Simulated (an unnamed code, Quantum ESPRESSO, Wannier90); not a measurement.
# straight B chain, spacing 1.44 Å: Wannier functions and conductance, part 6 of 6

How many channels does the wire offer, and does a small Wannier basis get them right? The wire: straight B chain, spacing 1.44 Å.

Quantum ESPRESSO 7.5 and Wannier90 3.1.0; plane-wave DFT, PBE, GBRV ultrasoft pseudopotentials; cross-check by the unnamed code with PAW datasets.

So far. Step 9 (Localisation, bands and conductance): Bands and channels are those of the Wannier model: bands that were not projected, and all outside the frozen window, are missing or only approximate. Step 9 (Localisation, bands and conductance): Disentanglement stopped at its cap on iterations, so these spreads are not final.

### Step 13. Cross-check with the unnamed code

A second code with its own PAW datasets, on the same atoms.

Level of this step: plane-wave DFT, PBE, unnamed-code PAW (unnamed code).

System of this step: straight B chain, spacing 1.44 Å, 3 periods. The cell holds 3 atoms: 3 B. Its edges and angles: a = 8.000 Å, b = 8.000 Å, c = 4.325 Å, α = 90.0°, β = 90.0°, γ = 90.0°. Vacuum lies along a and b. The structure's axis is c.

Contents of input.yaml:

```yaml
crystal:
  lattice:
    - [8.0, 0.0, 0.0]
    - [0.0, 8.0, 0.0]
    - [0.0, 0.0, 4.3245]
  atoms:
    - { symbol: B, position: [0.0, 0.0, 0.0] }
    - { symbol: B, position: [0.0, 0.0, 0.3333333333] }
    - { symbol: B, position: [0.0, 0.0, 0.6666666667] }
kpoints:
  mp_grid: { grid: [1, 1, 16] }
hamiltonian:
  xc: pbe
scf:
  occupations: { method: fermi_dirac, width: 0.05 }
  convergence: { dr2_threshold: 1.0e-08 }
output:
  transmission:
    leads: [[0, 0]]
    e_range: [-4.0, 2.0]
    de: 0.05
    kmesh: [1, 1]
    reduced_basis: true
```

Command:

```bash
> dft run input.yaml --threads 4 --pin off --max-ram 12288MiB --backend cpu --events-out ev --progress --plain --runs-dir out
```

Numbers of over 12 decimals in the logs are rounded to 6 here.

What it wrote:

```text
Engine: dft, x86_64-unknown-linux-gnu
Pseudopotentials: kind: paw
Pseudopotential: B, paw, valence charge 3, recommended cutoff 420 eV (normal), B.paw
Functional definition: PBE
  parameter kappa = 0.804
  parameter beta = 0.066725
  exchange = pbe_x(kappa = kappa, mu = beta*pi^2/3)
  correlation = pbe_c(beta = beta)
Crystal: 3 atoms, lattice volume = 276.768 Å³
Basis set: ecut = 420 eV, 5415 PW (Γ)
Bands: 9, of which v1, the nominal top of the filled ones, is band 5 counted from 1 (4 counted from 0)
Symmetry: 48 space group operations
Space group: P4/mmm (ITA 123), of the structure as read, at distance tolerance 6.5e-5 Å
k-points: 9 of 16
Non-local potential: B, projectors of the file, l = 0: 2, l = 1: 2, l = 2: 1
PAW form: soft (Blöchl's): semilocal exchange-correlation on the pseudo side does not see the compensation charge
PAW one-centre angular grid: B, 110 points (default); XC on 64 Gauss nodes
Initial density: superposition of atomic densities (neutral atoms: chi_scale 0, normalization atom), corrected by the library's trained network
Initial wavefunctions: pseudopotential atomic-orbital guess
Functional: x = pbe(κ = 0.804, μ = 0.219515), c = pbe(β = 0.066725)
SCF iter   1: F=—  HF=-462.100379 eV  |F-HF|=—  |Δ(HF+E_count)|=         —  Δρ=5.98e-3  dr2=5.86e-2  ethr=1.77e-3  ⟨swp⟩=4.9  Hψ=557  notcnv=0
preconditioner: auto → LDOS  [insulator: Δε(μ)=0.394 eV  Ē_g=8.375 eV  σ=0.050 eV  W_gap=0.50  n_scr=10 (ndim 8)  ℏωp=6.7 eV  f_vac=0.731  D(μ)=2.52/eV (n_scr^D=8)  ε∞_Penn≈1.6  β→1.0]
SCF iter   2: F=—  HF=-462.102398 eV  |F-HF|=—  |Δ(HF+E_count)|=   2.02e-3  Δρ=1.12e-3  dr2=2.47e-3  ethr=6.51e-4  ⟨swp⟩=3.1  Hψ=254  notcnv=0
SCF iter   3: F=—  HF=-462.103447 eV  |F-HF|=—  |Δ(HF+E_count)|=   1.05e-3  Δρ=7.67e-5  dr2=2.49e-5  ethr=2.75e-5  ⟨swp⟩=2.2  Hψ=162  notcnv=0
SCF iter   4: F=—  HF=-462.103470 eV  |F-HF|=—  |Δ(HF+E_count)|=   2.37e-5  Δρ=1.71e-5  dr2=1.83e-6  ethr=2.77e-7  ⟨swp⟩=3.0  Hψ=163  notcnv=0
SCF iter   5: F=—  HF=-462.103482 eV  |F-HF|=—  |Δ(HF+E_count)|=   1.15e-5  Δρ=3.80e-6  dr2=5.07e-8  ethr=2.03e-8  ⟨swp⟩=2.8  Hψ=119  notcnv=0
SCF iter   6: F=-462.103482 eV  HF=-462.103482 eV  |F-HF|=1.92e-10  |Δ(HF+E_count)|=   5.17e-8  Δρ=4.25e-7  dr2=6.33e-10  ethr=1.11e-10  ⟨swp⟩=5.0  Hψ=364  notcnv=0
SCF 1 converged in 6 iterations: F = -462.103482 eV  dr2 = 6.33e-10
  greatest PAW one-centre occupation: 0.645 electrons in one spin orbital (limit 2), on the B atom at site 2 (counted from 0), in its partial waves of l = 0
transmission: 6 of 36 steps passed
transmission: 12 of 36 steps passed
[...]
transmission: 36 of 36 steps passed
SCF converged after 6 iterations
Free energy (F): -462.103482 eV
Harris-Foulkes:  -462.103482 eV  (|F-HF|=1.92e-10)
Internal energy: -462.085829 eV  (E = F + TS)
E sigma→0 (E₀):  -462.094656 eV
Entropy (-TS):   -0.017653 eV (-5.884 meV/atom)
Fermi energy:    -4.856029 eV
--- Per-component energies (eV) ---
  E_band       = -78.752873
  E_kinetic    = 140.837557
  E_local      = -644.269394  (includes V_loc(G=0)·N_el)
  E_nonlocal   = 43.787220
  E_hartree    = 248.878945
  E_xc         = -91.815096
  E_vxc        = -107.652890  (∫ρ·V_xc dr)
  E_paw        = -236.991501  (= ΣΔE_a)
  E_vpaw       = -9.213737  (= ΣTr[D̂ρ^β])
  E_aug_tail   = -0.000008  (compensation charges beyond the density's cutoff)
  E_ewald      = 77.486448
  E_smearing   = -0.017653  (= −TS)
  E_closure    = 0.000000  (closes the sum)
  Σ components = -462.103482   (vs F -462.103482, Δ=0.00e0)
--- Band table (eV; the first three rows and the last of 9) ---
  k-point 0: bands = ["-12.9945", "-9.0537", "-9.0537", "-5.9515", "-5.9515", "0.1426", "1.7048", "1.7048", "1.7048"]
  k-point 1: bands = ["-12.9758", "-9.4296", "-8.6892", "-5.9210", "-5.9210", "0.1726", "0.8012", "0.8012", "1.8895"]
  k-point 2: bands = ["-12.9200", "-9.8092", "-8.3447", "-5.8296", "-5.8296", "-0.0524", "-0.0524", "0.2627", "1.9837"]
  k-point 8: bands = ["-11.8468", "-11.8468", "-7.2132", "-4.0072", "-4.0072", "-4.0072", "-4.0072", "2.0503", "2.0503"]
--- Transmission ---
  basis      : 561 plane waves across, 6 finite elements along
  points     : 1, standing for a mesh of 1 x 1
  energies   : 121 from -4.000000 to 2.000000 eV about the Fermi level, 0.050000 eV apart; the leads are filled to 0.000000 eV, and channels, transmission and decay are at 0.000000 eV
  crystal 0  : B3, at the sites [0, 0], period 4.3245 Å: whole cells are its period
    offset         : up to 0.0000 Å between an atom of the period and one for which it stands
    channels       : 2.000000e0 a spin
    conductance    : none, the energies end too early or step too widely for 300 K: set another output.transmission.e_range or a lower de, or, where they end at an eighth of basis.ecutwfc, a higher one
```

The job ended after 4.2 s (4 threads of Intel Xeon Platinum 8559C (Emerald Rapids), shared host; peak memory 0.47 GiB).

Numbers from this step:

| Quantity | Value |
| --- | --- |
| free energy | -462.1035 eV |
| energy at zero smearing | -462.0947 eV |
| smearing term TS | 0.01765 eV |
| Fermi energy | -4.856 eV |
| symmetry operations | 48 |
| lead channels at the Fermi level, one spin | 2 |

Per spin. The open channels by energy, zero at the Fermi level:

energy (eV), open channels and a bar:
```
  -4.0000       1.00 ###############
  -3.7500       1.00 ###############
  -3.5000       1.00 ###############
  -3.2500       1.00 ###############
  -3.0000       1.00 ###############
  -2.7500       1.00 ###############
  -2.5000       1.00 ###############
  -2.2500       0.00 
  -2.0000       0.00 
  -1.7500       0.00 
  -1.5000       0.00 
  -1.2500       0.00 
  -1.0000       2.00 ##############################
  -0.7500       2.00 ##############################
  -0.5000       2.00 ##############################
  -0.2500       2.00 ##############################
   0.0000       2.00 ##############################
   0.2500       2.00 ##############################
   0.5000       2.00 ##############################
   0.7500       2.00 ##############################
   1.0000       2.00 ##############################
   1.2500       2.00 ##############################
   1.5000       2.00 ##############################
   1.7500       2.00 ##############################
   2.0000       2.00 ##############################
```

### Step 14. A check by hand

2 channels × 77.48 µS = 155 µS, a two-terminal resistance of 12.906/2 = 6.45 kΩ whatever the wire's length, as long as nothing scatters.

### Step 15. Summary of results

```json
{"open channels at the Fermi level, per spin": "2", "total spread": "4.83 Å²", "gauge-invariant spread": "3.85 Å²", "largest band misfit in the frozen window": "0.00356 eV", "channels at the Fermi level by the unnamed code": "2"}
```

The wire offers 2 channels per spin at the Fermi level. Between -4 and 1.5 eV the channel count from Wannier functions equals that from the unnamed code's layer matching at 98 % of the energies; outside the frozen window the Wannier bands are not held to the plane-wave ones. Each plane-wave level in the frozen window has a Wannier level within 0.01 eV; this test doesn't see extra bands that a model may add. Disentanglement stopped at its cap on iterations, so the spreads are not final; the frozen states are kept all the same. The wire is perfect, so the conductance only counts bands: each channel, with its partner of the other spin, carries G₀ = 2e²/h. It was run without spin polarisation, which was not tested.

[Logs are printed without paths, hosts, clocks, repeated set-up lines and the standing remarks that a program may print on its own settings, such as how far it seeks lower states.]

[Hosts, paths, dates, database ids (printed as entryN), source tags and the programs' standing remarks are cut or masked in the printed files.]

[Maps of the electrostatic potential energy from the unnamed code leave out the sawtooth potential of an applied field or a dipole correction, so their vacuum need not be flat; planar profiles and work functions include it.]
